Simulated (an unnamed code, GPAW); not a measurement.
# Sr3SiS (model structure): optical spectrum from first principles

Aim: the dielectric function of Sr3SiS (model structure), and the optical constants that follow from it. The cell was made here by substitution or stacking, whether or not such a phase is known. It was built so: All O replaced by S and Sn replaced by Si in the Pm-3m structure of Sr3SnO. The cell is first relaxed with the unnamed code.

Method: DFT, PBE, plane-wave PAW (GPAW data sets), scalar-relativistic, RPA, optical limit, in GPAW 26.7.0.

## Step 1: Set-up

Symmetry: Pm-3m, No. 221, cubic system. Conventional cell: a = 5.184 Å, b = 5.184 Å, c = 5.184 Å, α = 90.00°, β = 90.00°, γ = 90.00°. Sr has 2 S at 2.59 Å and 8 Sr at 3.67 Å and 4 Si at 3.67 Å nearest. Nearest to S lie 6 Sr at 2.59 Å. Si has 12 Sr at 3.67 Å nearest. All O replaced by S and Sn replaced by Si in the Pm-3m structure of Sr3SnO. Farther neighbours and most contacts between anions are not listed.

## Step 2: Relaxation

The structure was built or cut out here, so it is relaxed before any spectrum is computed.

This step: DFT, PBE, plane-wave PAW, default files, scalar-relativistic, relaxation (unnamed code).

Input file input.yaml:

```yaml
crystal:
  lattice:
    - [5.18416203, 0.0, 0.0]
    - [0.0, 5.18416203, 0.0]
    - [0.0, 0.0, 5.18416203]
  atoms:
    - { symbol: Sr, position: [0.5, 0.5, 0.0] }
    - { symbol: Sr, position: [0.5, 0.0, 0.5] }
    - { symbol: Sr, position: [0.0, 0.5, 0.5] }
    - { symbol: S, position: [0.5, 0.5, 0.5] }
    - { symbol: Si, position: [0.0, 0.0, 0.0] }
kpoints:
  mp_grid: { grid: [5, 5, 5] }
scf:
  occupations: { method: fermi_dirac, width: 0.05 }
hamiltonian:
  xc: pbe
output:
  forces: true
  stress: true
relax:
  f_tol: 0.02
  max_steps: 50
  cell: {}
```

On the command line:

```sh
$ dft run input.yaml --threads 1 --pin off --max-ram 4096MiB --backend cpu --events-out ev --progress --plain --runs-dir out
```

Numbers of over 12 decimals in the logs are rounded to 6 here.

The program printed:

```text
Engine: dft, aarch64-unknown-linux-gnu
Pseudopotentials: kind: paw
Pseudopotential: Sr, paw, valence charge 10, recommended cutoff 420 eV (normal), Sr.paw
Pseudopotential: S, paw, valence charge 6, recommended cutoff 420 eV (normal), S.paw
Pseudopotential: Si, paw, valence charge 4, recommended cutoff 420 eV (normal), Si.paw
Functional definition: PBE
  parameter kappa = 0.804
  parameter beta = 0.066725
  exchange = pbe_x(kappa = kappa, mu = beta*pi^2/3)
  correlation = pbe_c(beta = beta)
Crystal: 5 atoms, lattice volume = 139.327 Å³
Basis set: ecut = 420 eV, 2777 PW (Γ), exchange–correlation on 72×72×72 points (8 copies of the dense FFT grid, shifted against one another)
Bands: 25, of which v1, the nominal top of the filled ones, is band 20 counted from 1 (19 counted from 0)
Symmetry: 48 space group operations
Space group: Pm-3m (ITA 221), of the structure as read, at distance tolerance 5.2e-5 Å
k-points: 10 of 125
Non-local potential: Sr, projectors of the file, l = 0: 3, l = 1: 2, l = 2: 2
Non-local potential: S, projectors of the file, l = 0: 2, l = 1: 2, l = 2: 2
Non-local potential: Si, projectors of the file, l = 0: 2, l = 1: 2, l = 2: 2
PAW form: soft (Blöchl's): semilocal exchange-correlation on the pseudo side does not see the compensation charge
PAW one-centre angular grid: Sr, 110 points (default); XC on 64 Gauss nodes
PAW one-centre angular grid: S, 110 points (default); XC on 64 Gauss nodes
PAW one-centre angular grid: Si, 110 points (default); XC on 64 Gauss nodes
Initial density: superposition of atomic densities (neutral atoms: chi_scale 0, normalization atom), corrected by the library's trained network
Initial wavefunctions: pseudopotential atomic-orbital guess
Functional: x = pbe(κ = 0.804, μ = 0.219515), c = pbe(β = 0.066725)
SCF iter   1: F=—  HF=-12173.271525 eV  |F-HF|=—  |Δ(HF+E_count)|=         —  Δρ=4.26e-3  dr2=1.03e-1  ethr=1.77e-3  ⟨swp⟩=11.7  Hψ=3660  notcnv=0  defer=2
automatic band count: the SCF goes on with 30 bands, as 25 were too few: the levels above may hold too much charge
preconditioner: auto → Kerker (q_TF=auto, 2.216 Å⁻¹)  [metal: Δε(μ)=0.106 eV  Ē_g=6.056 eV  σ=0.050 eV  W_gap=0.43  n_scr=26 (ndim 8)  ℏωp=11.8 eV  f_vac=0.000  D(μ)=0.60/eV (n_scr^D=0)]
SCF iter   2: F=—  HF=-12173.248931 eV  |F-HF|=—  |Δ(HF+E_count)|=   2.26e-2  Δρ=2.32e-3  dr2=3.55e-2  ethr=2.57e-4  ⟨swp⟩=2.1  Hψ=419  notcnv=0  defer=9
SCF iter   3: F=—  HF=-12173.237749 eV  |F-HF|=—  |Δ(HF+E_count)|=   1.12e-2  Δρ=8.44e-4  dr2=3.70e-3  ethr=8.88e-5  ⟨swp⟩=2.3  Hψ=428  notcnv=0  defer=10
SCF iter   4: F=—  HF=-12173.236732 eV  |F-HF|=—  |Δ(HF+E_count)|=   1.02e-3  Δρ=2.61e-4  dr2=1.51e-4  ethr=9.26e-6  ⟨swp⟩=2.7  Hψ=428  notcnv=0  defer=10
SCF iter   5: F=—  HF=-12173.236717 eV  |F-HF|=—  |Δ(HF+E_count)|=   1.56e-5  Δρ=6.49e-5  dr2=8.79e-6  ethr=3.78e-7  ⟨swp⟩=2.4  Hψ=419  notcnv=0  defer=10
SCF iter   6: F=—  HF=-12173.236955 eV  |F-HF|=—  |Δ(HF+E_count)|=   2.39e-4  Δρ=1.67e-5  dr2=5.14e-7  ethr=2.20e-8  ⟨swp⟩=2.2  Hψ=460  notcnv=0  defer=14
SCF iter   7: F=-12173.236956 eV  HF=-12173.236956 eV  |F-HF|=9.25e-9  |Δ(HF+E_count)|=   1.92e-7  Δρ=4.40e-6  dr2=3.82e-8  ethr=2.50e-10  ⟨swp⟩=5.0  Hψ=975  notcnv=0
SCF 1 converged in 7 iterations: F = -12173.236956 eV  dr2 = 3.82e-8
  greatest PAW one-centre occupation: 0.987 electrons in one spin orbital (limit 2), on the Sr atom at site 1 (counted from 0), in its partial waves of l = 0
relax step   1: F+E_penalty+E_count = -12173.23695555 eV  Δ(F+E_penalty+E_count) = +0.000e0 eV  max|allowed force component| = 5.101e-30 eV/Å  Δτ_max = 0.0000 Å  P = +12.097 GPa  Ω = 139.327 Å³  (7 SCF iters, dr2 threshold 1.00e-7 eV, accepted)
Crystal: 5 atoms, lattice volume = 160.713 Å³
Basis set: ecut = 420 eV, 3119 PW (Γ), exchange–correlation on 72×72×72 points (8 copies of the dense FFT grid, shifted against one another)
Bands: 30, of which v1, the nominal top of the filled ones, is band 20 counted from 1 (19 counted from 0)
Initial density: handed on by an earlier stage of this run
Initial wavefunctions: those handed on with the density
iter 1 solved again at ethr=2.83e-4 eV; its pass at ethr=3.10e-3 eV (dr2=1.13e-1 eV) is discarded
SCF iter   1: F=—  HF=-12174.221348 eV  |F-HF|=—  |Δ(HF+E_count)|=         —  Δρ=4.55e-3  dr2=1.10e-1  ethr=2.83e-4  ⟨swp⟩=2.1  Hψ=1840  notcnv=0
preconditioner: auto → Resta (q_TF=auto, 2.164 Å⁻¹)  ε∞=4.6  [insulator: Δε(μ)=0.168 eV  Ē_g=5.742 eV  σ=0.050 eV  W_gap=0.67  n_scr=26 (ndim 8)  ℏωp=11.0 eV  f_vac=0.000  D(μ)=0.35/eV (n_scr^D=0)  ε∞_Penn≈4.6]
SCF iter   2: F=—  HF=-12174.197694 eV  |F-HF|=—  |Δ(HF+E_count)|=   2.37e-2  Δρ=1.76e-3  dr2=1.27e-2  ethr=2.76e-4  ⟨swp⟩=2.9  Hψ=473  notcnv=0
SCF iter   3: F=—  HF=-12174.196615 eV  |F-HF|=—  |Δ(HF+E_count)|=   1.08e-3  Δρ=8.21e-4  dr2=1.93e-3  ethr=3.18e-5  ⟨swp⟩=2.0  Hψ=410  notcnv=0
SCF iter   4: F=—  HF=-12174.197078 eV  |F-HF|=—  |Δ(HF+E_count)|=   4.63e-4  Δρ=1.88e-4  dr2=1.19e-4  ethr=4.83e-6  ⟨swp⟩=2.7  Hψ=449  notcnv=0
SCF iter   5: F=—  HF=-12174.197417 eV  |F-HF|=—  |Δ(HF+E_count)|=   3.39e-4  Δρ=4.95e-5  dr2=4.40e-6  ethr=2.98e-7  ⟨swp⟩=2.1  Hψ=373  notcnv=0
SCF iter   6: F=-12174.197419 eV  HF=-12174.197419 eV  |F-HF|=7.10e-8  |Δ(HF+E_count)|=   2.17e-6  Δρ=8.06e-6  dr2=1.48e-7  ethr=1.25e-9  ⟨swp⟩=5.1  Hψ=1038  notcnv=0
SCF 2 converged in 6 iterations: F = -12174.197419 eV  dr2 = 1.48e-7
relax step   2: F+E_penalty+E_count = -12174.19741884 eV  Δ(F+E_penalty+E_count) = -9.605e-1 eV  max|allowed force component| = 1.381e-30 eV/Å  Δτ_max = 0.0000 Å  P = +3.298 GPa  Ω = 160.713 Å³  energy of the carried Pulay correction = -8.789e-4 eV  (6 SCF iters, dr2 threshold 5.00e-7 eV, accepted)
Crystal: 5 atoms, lattice volume = 170.504 Å³
Basis set: ecut = 420 eV, 3287 PW (Γ), exchange–correlation on 72×72×72 points (8 copies of the dense FFT grid, shifted against one another)
iter 1 solved again at ethr=3.24e-5 eV; its pass at ethr=3.10e-3 eV (dr2=1.29e-2 eV) is discarded
SCF iter   1: F=—  HF=-12174.322355 eV  |F-HF|=—  |Δ(HF+E_count)|=         —  Δρ=1.51e-3  dr2=1.27e-2  ethr=3.24e-5  ⟨swp⟩=1.2  Hψ=1756  notcnv=0
preconditioner: auto → Resta (q_TF=auto, 2.143 Å⁻¹)  ε∞=4.6  [insulator: Δε(μ)=0.125 eV  Ē_g=5.617 eV  σ=0.050 eV  W_gap=0.54  n_scr=26 (ndim 8)  ℏωp=10.6 eV  f_vac=0.000  D(μ)=0.44/eV (n_scr^D=0)  ε∞_Penn≈4.6]
SCF iter   2: F=—  HF=-12174.320020 eV  |F-HF|=—  |Δ(HF+E_count)|=   2.33e-3  Δρ=6.40e-4  dr2=1.45e-3  ethr=3.17e-5  ⟨swp⟩=2.0  Hψ=345  notcnv=0
preconditioner: auto → Kerker (q_TF=auto, 2.143 Å⁻¹)  [metal: Δε(μ)=0.102 eV  Ē_g=5.617 eV  σ=0.050 eV  W_gap=0.44  n_scr=26 (ndim 8)  ℏωp=10.6 eV  f_vac=0.000  D(μ)=0.55/eV (n_scr^D=0)]
SCF iter   3: F=—  HF=-12174.320066 eV  |F-HF|=—  |Δ(HF+E_count)|=   4.61e-5  Δρ=3.65e-4  dr2=4.42e-4  ethr=3.64e-6  ⟨swp⟩=2.1  Hψ=344  notcnv=0
SCF iter   4: F=—  HF=-12174.320504 eV  |F-HF|=—  |Δ(HF+E_count)|=   4.38e-4  Δρ=7.41e-5  dr2=1.41e-5  ethr=1.11e-6  ⟨swp⟩=2.5  Hψ=447  notcnv=0
SCF iter   5: F=—  HF=-12174.320506 eV  |F-HF|=—  |Δ(HF+E_count)|=   2.16e-6  Δρ=2.16e-5  dr2=1.32e-6  ethr=3.52e-8  ⟨swp⟩=2.6  Hψ=457  notcnv=0
SCF iter   6: F=-12174.320506 eV  HF=-12174.320506 eV  |F-HF|=7.63e-8  |Δ(HF+E_count)|=   6.65e-8  Δρ=8.53e-6  dr2=2.08e-7  ethr=1.25e-9  ⟨swp⟩=5.0  Hψ=957  notcnv=0
SCF 3 converged in 6 iterations: F = -12174.320506 eV  dr2 = 2.08e-7
  greatest PAW one-centre occupation: 0.987 electrons in one spin orbital (limit 2), on the Sr atom at site 2 (counted from 0), in its partial waves of l = 0
relax step   3: F+E_penalty+E_count = -12174.32050639 eV  Δ(F+E_penalty+E_count) = -1.231e-1 eV  max|allowed force component| = 1.144e-30 eV/Å  Δτ_max = 0.0000 Å  P = +0.871 GPa  Ω = 170.504 Å³  energy of the carried Pulay correction = -1.241e-3 eV  (6 SCF iters, dr2 threshold 5.00e-7 eV, accepted)
[...]
relax step   4: F+E_penalty+E_count = -12174.33175593 eV  Δ(F+E_penalty+E_count) = -1.125e-2 eV  max|allowed force component| = 9.433e-31 eV/Å  Δτ_max = 0.0000 Å  P = -0.162 GPa  Ω = 175.891 Å³  energy of the carried Pulay correction = -1.431e-3 eV  (5 SCF iters, dr2 threshold 5.00e-7 eV, accepted)
[...]
relax step   5: F+E_penalty+E_count = -12174.33224560 eV  Δ(F+E_penalty+E_count) = -4.897e-4 eV  max|allowed force component| = 4.049e-30 eV/Å  Δτ_max = 0.0000 Å  P = -0.001 GPa  Ω = 174.992 Å³  energy of the carried Pulay correction = -1.400e-3 eV  (5 SCF iters, dr2 threshold 6.55e-8 eV, accepted)
Basis set: ecut = 420 eV, 3407 PW (Γ), exchange–correlation on 80×80×80 points (8 copies of the dense FFT grid, shifted against one another)
Initial wavefunctions: pseudopotential atomic-orbital guess (no wavefunctions were taken with the density)
iter 1 solved again at ethr=2.44e-7 eV; its pass at ethr=3.10e-3 eV (dr2=9.78e-5 eV) is discarded
SCF iter   1: F=—  HF=-12174.335238 eV  |F-HF|=—  |Δ(HF+E_count)|=         —  Δρ=1.17e-4  dr2=3.20e-6  ethr=2.44e-7  ⟨swp⟩=3.9  Hψ=2781  notcnv=0
preconditioner: auto → Kerker (q_TF=auto, 2.133 Å⁻¹)  [metal: Δε(μ)=0.126 eV  Ē_g=5.551 eV  σ=0.050 eV  W_gap=0.48  n_scr=26 (ndim 8)  ℏωp=10.5 eV  f_vac=0.000  D(μ)=0.49/eV (n_scr^D=0)]
SCF iter   2: F=—  HF=-12174.335397 eV  |F-HF|=—  |Δ(HF+E_count)|=   1.59e-4  Δρ=6.18e-5  dr2=7.75e-7  ethr=8.00e-9  ⟨swp⟩=2.0  Hψ=471  notcnv=0
SCF iter   3: F=—  HF=-12174.335407 eV  |F-HF|=—  |Δ(HF+E_count)|=   1.00e-5  Δρ=4.12e-6  dr2=7.01e-9  ethr=1.94e-9  ⟨swp⟩=2.0  Hψ=482  notcnv=0
SCF iter   4: F=—  HF=-12174.335407 eV  |F-HF|=—  |Δ(HF+E_count)|=   4.39e-8  Δρ=6.00e-7  dr2=6.68e-10  ethr=1.75e-11  ⟨swp⟩=2.1  Hψ=512  notcnv=0
SCF iter   5: F=—  HF=-12174.335407 eV  |F-HF|=—  |Δ(HF+E_count)|=  2.75e-10  Δρ=1.30e-7  dr2=8.95e-11  ethr=1.67e-12  ⟨swp⟩=3.0  Hψ=540  notcnv=0
SCF iter   6: F=-12174.335407 eV  HF=-12174.335407 eV  |F-HF|=9.09e-12  |Δ(HF+E_count)|=  3.64e-12  Δρ=4.71e-8  dr2=1.39e-11  ethr=1.00e-12  ⟨swp⟩=4.1  Hψ=924  notcnv=0
SCF 6 converged in 6 iterations: F = -12174.335407 eV  dr2 = 1.39e-11
relax step   6: F+E_penalty+E_count = -12174.33540715 eV  Δ(F+E_penalty+E_count) = -3.162e-3 eV  max|allowed force component| = 5.785e-30 eV/Å  Δτ_max = 0.0000 Å  P = +0.020 GPa  Ω = 174.992 Å³  stress off target by 2.03e-2 GPa  SCF on the basis re-selected at this cell (its energy is not comparable with the rows above)  (6 SCF iters)
basis re-selected at this cell: Δ(F+E_penalty+E_count) = -3.162e-3 eV, ΔP = +0.021 GPa vs the last step (what re-selecting the basis moved, of the pressure what is left beyond the Pulay correction that the steps carried, after the strain that the cell walked since its last selection, with what the two solves' SCF thresholds leave and, on support functions, any second-order correction that the steps lacked; it is no measure of the basis error at this ecutwfc). The dense FFT grid was sized anew with the basis: this SCF ran on 40×40×40 points, the steps before it on 36×36×36, so part of this shift can come from that change (see relax.cell in the input reference). [rest of the remark cut]
SCF converged after 6 iterations
Free energy (F): -12174.335407 eV
Harris-Foulkes:  -12174.335407 eV  (|F-HF|=9.09e-12)
Internal energy: -12174.331371 eV  (E = F + TS)
E sigma→0 (E₀):  -12174.333389 eV
Entropy (-TS):   -0.004036 eV (-0.807 meV/atom)
Fermi energy:    6.525588 eV
--- Per-component energies (eV) ---
  E_band       = -364.241058
  E_kinetic    = 879.260958
  E_local      = -2516.695958  (includes V_loc(G=0)·N_el)
  E_nonlocal   = 659.103161
  E_hartree    = 680.421330
  E_xc         = -670.612925
  E_vxc        = -618.071811  (∫ρ·V_xc dr)
  E_paw        = -9196.377068  (= ΣΔE_a)
  E_vpaw       = -128.679987  (= ΣTr[D̂ρ^β])
  E_aug_tail   = 0.000005  (compensation charges beyond the density's cutoff)
  E_ewald      = -2009.430875
  E_smearing   = -0.004036  (= −TS)
  E_closure    = 0.000000  (closes the sum)
  Σ components = -12174.335407   (vs F -12174.335407, Δ=0.00e0)
--- Forces (eV/Å), atoms counted from 1 ---
  atom   1  Sr    -0.00000000    -0.00000000     0.00000000
  atom   2  Sr     0.00000000    -0.00000000    -0.00000000
  atom   3  Sr     0.00000000    -0.00000000     0.00000000
  atom   4  S      0.00000000    -0.00000000    -0.00000000
  atom   5  Si     0.00000000    -0.00000000     0.00000000
  max |Σ_I F_I| component: 1.08e-29 eV/Å
--- Stress (GPa, compression-positive) ---
        0.020315       0.000000       0.000000
        0.000000       0.020315       0.000000
        0.000000       0.000000       0.020315
  P = ⅓ Tr σ = 0.0203 GPa (0.203 kbar)
--- Relaxed structure (5 steps of the walk, 5 accepted, 1 SCFs on fresh bases) ---
  F+E_penalty+E_count = -12174.33540715 eV   max|allowed force component| = 5.785e-30 eV/Å   (the final SCF, on the basis selected at the relaxed cell)
  cell:  # Å, volume = 174.9918 Å³
    - [5.593358, 0, 0]
    - [0, 5.593358, 0]
    - [0, 0, 5.593358]
  atoms:
    - { symbol: Sr, position: [0.500000, 0.500000, 0] }
    - { symbol: Sr, position: [0.500000, 0, 0.500000] }
    - { symbol: Sr, position: [0, 0.500000, 0.500000] }
    - { symbol: S, position: [0.500000, 0.500000, 0.500000] }
    - { symbol: Si, position: [0, 0, 0] }
```

Run time: 24 s. Hardware: 1 thread of Arm Neoverse N1, shared host; peak memory 0.38 GiB.

Step by step:

```
step  energy less that of the first step (eV)  largest force component (eV/Å)  pressure (GPa)  volume (Å³)
   1                                   0.0000                          0.0000           12.10       139.33
   2                                  -0.9605                          0.0000            3.30       160.71
   3                                  -1.0835                          0.0000            0.87       170.50
   4                                  -1.0948                          0.0000           -0.16       175.89
   5                                  -1.0953                          0.0000            0.00       174.99
  6*                                  -1.0985                          0.0000            0.02       174.99
```

Relaxation steps marked * repeat the geometry before them on a plane-wave basis chosen anew for their cell, so energy and pressure can jump there.

The run keeps the 48 symmetry operations that it works with, so distortions that break them were not tested.

```
conventional cell, symmetrised  before  after   change
                         a (Å)   5.184  5.593   +7.9 %
                         b (Å)   5.184  5.593   +7.9 %
                         c (Å)   5.184  5.593   +7.9 %
              volume (Å³/atom)   27.87  35.00  +25.6 %
```

The relaxed structure:

```xyz
5
Lattice="5.5934 0.0000 0.0000 0.0000 5.5934 0.0000 0.0000 0.0000 5.5934" Properties=species:S:1:pos:R:3 pbc="T T T"
Sr    2.7967    2.7967    0.0000
Sr    2.7967    0.0000    2.7967
Sr    0.0000    2.7967    2.7967
S     2.7967    2.7967    2.7967
Si    0.0000    0.0000    0.0000
```

The relaxation ends with a pressure of 0.02 GPa.

(Continued in part 2 of 3.)

[Machine, clock and banner lines and Python warnings are left out of the logs.]

[Logs are printed without paths, hosts, clocks, repeated set-up lines and the standing remarks that a program may print on its own settings, such as how far it seeks lower states.]

[Hosts, paths, dates, database ids (printed as entryN), source tags and the programs' standing remarks are cut or masked in the printed files.]
